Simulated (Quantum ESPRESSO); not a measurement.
# From contact to tunnelling: MgO(001) barriers between VN(100) leads, part 2 of 4

Aim: how the conductance falls as the barrier grows, for MgO(001) barriers between VN(100) leads.

Quantum ESPRESSO 7.5; plane-wave DFT, PBE, PseudoDojo norm-conserving pseudopotentials.

So far. Step 2 (Self-consistent run, 1 layer): The run needed 23 iterations to bring the estimated error under 1e-07 Ry; the largest force on any atom, held or free, is 2.07 eV/Å.

## (3) The open system, 1 layer

Level of this step: transmission by pwcond, lead and junction from one cell; plane-wave DFT, PBE, PseudoDojo norm-conserving pseudopotentials (Quantum ESPRESSO).

prefixt takes both regions from one run: the lead from 0 to bdl, the scattering region from bdl to bds (units of alat). ikind = 1 puts the same lead on both sides. The program's T_tot counts both spins in a run without spin; the tables below give T per spin.

The input, j0.cond.in:

```
&inputcond
  outdir = './out'
  prefixt = 'j0.scf'
  tran_file = 'j0.cond.dat'
  bdl = 2.8284271247
  bds = 9.9740558283
  ikind = 1
  ewind = 4.0
  epsproj = 1e-05
  nz1 = 7
  energy0 = 0.4
  denergy = -0.4
/
15
  0.00000000 0.00000000 0.01562500
  0.00000000 0.12500000 0.06250000
  0.00000000 0.25000000 0.06250000
  0.00000000 0.37500000 0.06250000
  0.00000000 0.50000000 0.03125000
  0.12500000 0.12500000 0.06250000
  0.12500000 0.25000000 0.12500000
  0.12500000 0.37500000 0.12500000
  0.12500000 0.50000000 0.06250000
  0.25000000 0.25000000 0.06250000
  0.25000000 0.37500000 0.12500000
  0.25000000 0.50000000 0.06250000
  0.37500000 0.37500000 0.06250000
  0.37500000 0.50000000 0.06250000
  0.50000000 0.50000000 0.01562500
3
```

On the command line:

```bash
> OMP_NUM_THREADS=1 mpirun -n 4 pwcond.x -in j0.cond.in > j0.cond.out
```

The program printed:

```text
[banner, memory and clock lines left out]
Program PWCOND v.7.5 starts

          URL

     ./out/j0.scf.save/

     IMPORTANT: XC functional enforced from input :
     Exchange-correlation= PBE
                           (   1   4   3   4   0   0   0)
     Any further DFT definition will be discarded
     Please, verify this is what you really want

     Reading collected, re-writing distributed wavefunctions

===== INPUT FILE containing all the regions =====

     GEOMETRY:

     lattice parameter (alat)  =       5.5053  a.u.
     the volume                =    1664.2365 (a.u.)^3
     the cross section         =      30.3083 (a.u.)^2
     l of the unit cell        =       9.9741 (alat)
     number of atoms/cell      =           28
     number of atomic types    =            4

     crystal axes: (cart. coord. in units of alat)
               a(1) = (  1.0000  0.0000  0.0000 )
               a(2) = (  0.0000  1.0000  0.0000 )
               a(3) = (  0.0000  0.0000  9.9741 )

   Cartesian axes

     site n.     atom                  positions (alat units)
          1        V      tau(  1)=(  0.0000  0.0000  9.9741  )
          2        N      tau(  2)=(  0.5000  0.5000  9.9741  )
          3        V      tau(  3)=(  0.5000  0.5000  0.7071  )
          4        N      tau(  4)=(  0.0000  0.0000  0.7071  )
          5        V      tau(  5)=(  0.0000  0.0000  1.4142  )
          6        N      tau(  6)=(  0.5000  0.5000  1.4142  )
          7        V      tau(  7)=(  0.5000  0.5000  2.1213  )
          8        N      tau(  8)=(  0.0000  0.0000  2.1213  )
          9        V      tau(  9)=(  0.0000  0.0000  2.8284  )
         10        N      tau( 10)=(  0.5000  0.5000  2.8284  )
         11        V      tau( 11)=(  0.5000  0.5000  3.5355  )
         12        N      tau( 12)=(  0.0000  0.0000  3.5355  )
         13        Mg     tau( 13)=(  0.0000  0.0000  4.2799  )
         14        O      tau( 14)=(  0.5000  0.5000  4.2799  )
         15        V      tau( 15)=(  0.5000  0.5000  5.0243  )
         16        N      tau( 16)=(  0.0000  0.0000  5.0243  )
         17        V      tau( 17)=(  0.0000  0.0000  5.7314  )
         18        N      tau( 18)=(  0.5000  0.5000  5.7314  )
         19        V      tau( 19)=(  0.5000  0.5000  6.4385  )
         20        N      tau( 20)=(  0.0000  0.0000  6.4385  )
         21        V      tau( 21)=(  0.0000  0.0000  7.1456  )
         22        N      tau( 22)=(  0.5000  0.5000  7.1456  )
         23        V      tau( 23)=(  0.5000  0.5000  7.8527  )
         24        N      tau( 24)=(  0.0000  0.0000  7.8527  )
         25        V      tau( 25)=(  0.0000  0.0000  8.5598  )
         26        N      tau( 26)=(  0.5000  0.5000  8.5598  )
         27        V      tau( 27)=(  0.5000  0.5000  9.2669  )
         28        N      tau( 28)=(  0.0000  0.0000  9.2669  )

     nr1s                      =           32
     nr2s                      =           32
     nr3s                      =          320
     nr1sx                     =           32
     nr2sx                     =           32
     nr3sx                     =          320
     nr1                       =           32
     nr2                       =           32
     nr3                       =          320
     nr1x                      =           32
     nr2x                      =           32
     nr3x                      =          320

 _______________________________
  Radii of nonlocal spheres:

     type       ibeta     ang. mom.          radius (alat units)
       V          1         0                    0.2343
       V          2         0                    0.2380
       V          3         1                    0.2361
       V          4         1                    0.2398
       V          5         2                    0.3015
       V          6         2                    0.3052
       N          1         0                    0.2143
       N          2         0                    0.2198
       N          3         1                    0.2434
       N          4         1                    0.2452
       Mg         1         0                    0.2089
       Mg         2         0                    0.2089
       Mg         3         1                    0.2797
       Mg         4         1                    0.2815
       O          1         0                    0.2434
       O          2         0                    0.2452
       O          3         1                    0.2616
       O          4         1                    0.2634
       O          5         2                    0.2307
----- General information -----

--- T calc. with identical leads (ikind=1) ---

     nrx                       =           32
     nry                       =           32
     nz1                       =            7

     energy0               =         4.0E-01
     denergy               =        -4.0E-01
     nenergy               =          3
     ecut2d                =         7.6E+01
     ewind                 =         4.0E+00
     epsproj               =         1.0E-05

     number of k_|| points=   15
                       cryst. coord.
        k(    1) = (   0.0000000   0.0000000), wk =   0.0156250
        k(    2) = (   0.0000000   0.1250000), wk =   0.0625000
        k(    3) = (   0.0000000   0.2500000), wk =   0.0625000
        k(    4) = (   0.0000000   0.3750000), wk =   0.0625000
        k(    5) = (   0.0000000   0.5000000), wk =   0.0312500
        k(    6) = (   0.1250000   0.1250000), wk =   0.0625000
        k(    7) = (   0.1250000   0.2500000), wk =   0.1250000
        k(    8) = (   0.1250000   0.3750000), wk =   0.1250000
        k(    9) = (   0.1250000   0.5000000), wk =   0.0625000
        k(   10) = (   0.2500000   0.2500000), wk =   0.0625000
        k(   11) = (   0.2500000   0.3750000), wk =   0.1250000
        k(   12) = (   0.2500000   0.5000000), wk =   0.0625000
        k(   13) = (   0.3750000   0.3750000), wk =   0.0625000
        k(   14) = (   0.3750000   0.5000000), wk =   0.0625000
        k(   15) = (   0.5000000   0.5000000), wk =   0.0156250
----- Information about left/right lead -----

     nocros                   =           26
     noins                    =           78
     norb                     =          130
     norbf                    =          281
     nrz                      =           91

      iorb      type   ibeta   ang. mom.   m       position (alat)
        1        1       1        0        1   taunew(   1)=(  0.0000  0.0000  0.0000)
        2        1       2        0        1   taunew(   2)=(  0.0000  0.0000  0.0000)
        3        1       3        1        1   taunew(   3)=(  0.0000  0.0000  0.0000)
[...]
275        2       2        0        1   taunew( 275)=(  0.5000  0.5000  7.1456)
      276        2       3        1        1   taunew( 276)=(  0.5000  0.5000  7.1456)
      277        2       3        1        2   taunew( 277)=(  0.5000  0.5000  7.1456)
      278        2       3        1        3   taunew( 278)=(  0.5000  0.5000  7.1456)
      279        2       4        1        1   taunew( 279)=(  0.5000  0.5000  7.1456)
      280        2       4        1        2   taunew( 280)=(  0.5000  0.5000  7.1456)
      281        2       4        1        3   taunew( 281)=(  0.5000  0.5000  7.1456)
 ngper, shell number =          185          28
 ngper, n2d =          185          70
---  E-Ef =    0.4000000  k =    0.0000000   0.0000000
---  ie =          1  ik =          1
 Nchannels of the left tip =            4
 Right moving states:
   k1(2pi/a)   k2(2pi/a)   E-Ef (eV)
   0.2481861  -0.0000000   0.4000000
  -0.2628873   0.0000000   0.4000000
  -0.2628873   0.0000000   0.4000000
  -0.4750846   0.0000000   0.4000000
 Left moving states:
   k1(2pi/a)   k2(2pi/a)   E-Ef (eV)
  -0.2481861  -0.0000000   0.4000000
   0.2628873   0.0000000   0.4000000
   0.2628873   0.0000000   0.4000000
   0.4750846   0.0000000   0.4000000

 to transmit
 Band j to band i transmissions and reflections:
    j         i     |T_ij|^2    |R_ij|^2

    1 -->     1     0.61829     0.38171
    1 -->     2     0.00000     0.00000
    1 -->     3     0.00000     0.00000
    1 -->     4     0.00000     0.00000
   Total T_j, R_j =    0.61829  0.38171

    2 -->     1     0.00000     0.00000
    2 -->     2     0.15514     0.36641
    2 -->     3     0.00000     0.47845
    2 -->     4     0.00000     0.00000
   Total T_j, R_j =    0.15514  0.84486

    3 -->     1     0.00000     0.00000
    3 -->     2     0.00000     0.47845
    3 -->     3     0.15514     0.36641
    3 -->     4     0.00000     0.00000
   Total T_j, R_j =    0.15514  0.84486

    4 -->     1     0.00000     0.00000
    4 -->     2     0.00000     0.00000
    4 -->     3     0.00000     0.00000
    4 -->     4     0.00032     0.99968
   Total T_j, R_j =    0.00032  0.99968

E-Ef(ev), T(x2 spins) =    0.4000000   1.8577860
---  E-Ef =    0.0000000  k =    0.0000000   0.0000000
---  ie =          2  ik =          1
 Nchannels of the left tip =            4
 Right moving states:
   k1(2pi/a)   k2(2pi/a)   E-Ef (eV)
  -0.0383681   0.0000000   0.0000000
   0.1634640  -0.0000000   0.0000000
  -0.4077185   0.0000000   0.0000000
  -0.4077185   0.0000000   0.0000000
 Left moving states:
   k1(2pi/a)   k2(2pi/a)   E-Ef (eV)
   0.0383681   0.0000000   0.0000000
  -0.1634640  -0.0000000   0.0000000
   0.4077185   0.0000000   0.0000000
   0.4077185   0.0000000   0.0000000

 to transmit
 Band j to band i transmissions and reflections:
    j         i     |T_ij|^2    |R_ij|^2

    1 -->     1     0.00007     0.99993
    1 -->     2     0.00000     0.00000
    1 -->     3     0.00000     0.00000
    1 -->     4     0.00000     0.00000
   Total T_j, R_j =    0.00007  0.99993

    2 -->     1     0.00000     0.00000
    2 -->     2     0.63359     0.36641
    2 -->     3     0.00000     0.00000
    2 -->     4     0.00000     0.00000
   Total T_j, R_j =    0.63359  0.36641

    3 -->     1     0.00000     0.00000
    3 -->     2     0.00000     0.00000
    3 -->     3     0.15760     0.06187
    3 -->     4     0.00000     0.78053
   Total T_j, R_j =    0.15760  0.84240

    4 -->     1     0.00000     0.00000
    4 -->     2     0.00000     0.00000
    4 -->     3     0.00000     0.78053
    4 -->     4     0.15760     0.06187
   Total T_j, R_j =    0.15760  0.84240

E-Ef(ev), T(x2 spins) =    0.0000000   1.8977400
---  E-Ef =   -0.4000000  k =    0.0000000   0.0000000
---  ie =          3  ik =          1
 Nchannels of the left tip =            4
 Right moving states:
   k1(2pi/a)   k2(2pi/a)   E-Ef (eV)
   0.0526686  -0.0000000  -0.4000000
   0.2826570  -0.0000000  -0.4000000
   0.4594961  -0.0000000  -0.4000000
   0.4594961  -0.0000000  -0.4000000
 Left moving states:
   k1(2pi/a)   k2(2pi/a)   E-Ef (eV)
  -0.0526686  -0.0000000  -0.4000000
  -0.2826570  -0.0000000  -0.4000000
  -0.4594961  -0.0000000  -0.4000000
  -0.4594961  -0.0000000  -0.4000000

 to transmit
 Band j to band i transmissions and reflections:
    j         i     |T_ij|^2    |R_ij|^2

    1 -->     1     0.33890     0.66110
    1 -->     2     0.00000     0.00000
    1 -->     3     0.00000     0.00000
    1 -->     4     0.00000     0.00000
   Total T_j, R_j =    0.33890  0.66110

    2 -->     1     0.00000     0.00000
    2 -->     2     0.00000     1.00000
    2 -->     3     0.00000     0.00000
    2 -->     4     0.00000     0.00000
   Total T_j, R_j =    0.00000  1.00000

    3 -->     1     0.00000     0.00000
    3 -->     2     0.00000     0.00000
    3 -->     3     0.13173     0.01221
    3 -->     4     0.00000     0.85606
   Total T_j, R_j =    0.13173  0.86827

    4 -->     1     0.00000     0.00000
    4 -->     2     0.00000     0.00000
    4 -->     3     0.00000     0.85606
    4 -->     4     0.13173     0.01221
   Total T_j, R_j =    0.13173  0.86827

E-Ef(ev), T(x2 spins) =   -0.4000000   1.2047129
 ngper, shell number =          181          89
 ngper, n2d =          181          73
[... further energies and points left out ...]
---  E-Ef =    0.4000000  k =    0.5000000   0.5000000
---  ie =          1  ik =         15
 Nchannels of the left tip =            2
 Right moving states:
   k1(2pi/a)   k2(2pi/a)   E-Ef (eV)
   0.1002063  -0.0000000   0.4000000
   0.1002063  -0.0000000   0.4000000
 Left moving states:
   k1(2pi/a)   k2(2pi/a)   E-Ef (eV)
  -0.1002063  -0.0000000   0.4000000
  -0.1002063  -0.0000000   0.4000000

 to transmit
 Band j to band i transmissions and reflections:
    j         i     |T_ij|^2    |R_ij|^2

    1 -->     1     0.14309     0.62476
    1 -->     2     0.00000     0.23214
   Total T_j, R_j =    0.14309  0.85691

    2 -->     1     0.00000     0.23214
    2 -->     2     0.14309     0.62476
   Total T_j, R_j =    0.14309  0.85691

E-Ef(ev), T(x2 spins) =    0.4000000   0.5723737
---  E-Ef =    0.0000000  k =    0.5000000   0.5000000
---  ie =          2  ik =         15
 Nchannels of the left tip =            2
 Right moving states:
   k1(2pi/a)   k2(2pi/a)   E-Ef (eV)
  -0.0417338   0.0000000   0.0000000
  -0.0417338   0.0000000   0.0000000
 Left moving states:
   k1(2pi/a)   k2(2pi/a)   E-Ef (eV)
   0.0417338   0.0000000   0.0000000
   0.0417338   0.0000000   0.0000000

 to transmit
 Band j to band i transmissions and reflections:
    j         i     |T_ij|^2    |R_ij|^2

    1 -->     1     0.16364     0.78541
    1 -->     2     0.00000     0.05095
   Total T_j, R_j =    0.16364  0.83636

    2 -->     1     0.00000     0.05095
    2 -->     2     0.16364     0.78541
   Total T_j, R_j =    0.16364  0.83636

E-Ef(ev), T(x2 spins) =    0.0000000   0.6545785
---  E-Ef =   -0.4000000  k =    0.5000000   0.5000000
---  ie =          3  ik =         15
 Nchannels of the left tip =            2
 Right moving states:
   k1(2pi/a)   k2(2pi/a)   E-Ef (eV)
  -0.1616197   0.0000000  -0.4000000
  -0.1616197   0.0000000  -0.4000000
 Left moving states:
   k1(2pi/a)   k2(2pi/a)   E-Ef (eV)
   0.1616197   0.0000000  -0.4000000
   0.1616197   0.0000000  -0.4000000

 to transmit
 Band j to band i transmissions and reflections:
    j         i     |T_ij|^2    |R_ij|^2

    1 -->     1     0.19533     0.35037
    1 -->     2     0.00000     0.45430
   Total T_j, R_j =    0.19533  0.80467

    2 -->     1     0.00000     0.45430
    2 -->     2     0.19533     0.35037
   Total T_j, R_j =    0.19533  0.80467

E-Ef(ev), T(x2 spins) =   -0.4000000   0.7813055
   T_tot     0.40000      0.12400E+01
   T_tot     0.00000      0.83242E+00
   T_tot    -0.40000      0.43303E+00

Note: The following floating-point exceptions are signalling: IEEE_UNDERFLOW_FLAG
Note: The following floating-point exceptions are signalling: IEEE_UNDERFLOW_FLAG
Note: The following floating-point exceptions are signalling: IEEE_UNDERFLOW_FLAG
Note: The following floating-point exceptions are signalling: IEEE_UNDERFLOW_FLAG
```

It took 95 s on 4 MPI ranks of Arm Neoverse V2, shared host; peak memory 0.3 GiB; 6.3 min of CPU time.

This step gave:

| Quantity | Value |
| --- | --- |
| lead channels at the Fermi level, one spin | 1.719 |
| transmission at the Fermi level, one spin | 0.4162 |
| conductance | 0.4162 G₀ |

Per spin; mean over the k mesh across the current. Open channels, zone mean against energy, zero at the Fermi level:

| energy (eV) | open channels, zone mean |
| --- | --- |
| -0.400 | 1.47 |
| 0.000 | 1.72 |
| 0.400 | 2.03 |

Per spin; mean over the k mesh across the current. Table of transmission, zone mean by energy, zero at the Fermi level:

```
energy (eV)  transmission, zone mean
     -0.400                    0.217
      0.000                    0.416
      0.400                    0.620
```

At 0.000 eV; k in fractions of b1, b2. Transmission by k point:

```csv
k1,k2,weight,t,channels
0,0,0.01562,0.9489,4
0,0.125,0.0625,0.2342,2
0,0.25,0.0625,0.4996,2
0,0.375,0.0625,0.1809,1
0,0.5,0.03125,0.2905,2
0.125,0.125,0.0625,0.7808,3
0.125,0.25,0.125,0.999,1
0.125,0.375,0.125,0.2133,1
0.125,0.5,0.0625,0.2875,2
0.25,0.25,0.0625,0.146,1
0.25,0.375,0.125,0.2585,2
0.25,0.5,0.0625,0.4664,2
0.375,0.375,0.0625,0.3084,2
0.375,0.5,0.0625,0.3494,2
0.5,0.5,0.01562,0.3273,2
```

The run is unpolarised; a magnetic state was not tried, may lie lower and would change T.

(Continued in part 3 of 4.)

[Logs are printed without paths, hosts, clocks, repeated set-up lines and the standing remarks that a program may print on its own settings, such as how far it seeks lower states.]

[Hosts, paths, dates, database ids (printed as entryN), source tags and the programs' standing remarks are cut or masked in the printed files.]

[Maps of the electrostatic potential energy from the unnamed code leave out the sawtooth potential of an applied field or a dipole correction, so their vacuum need not be flat; planar profiles and work functions include it.]
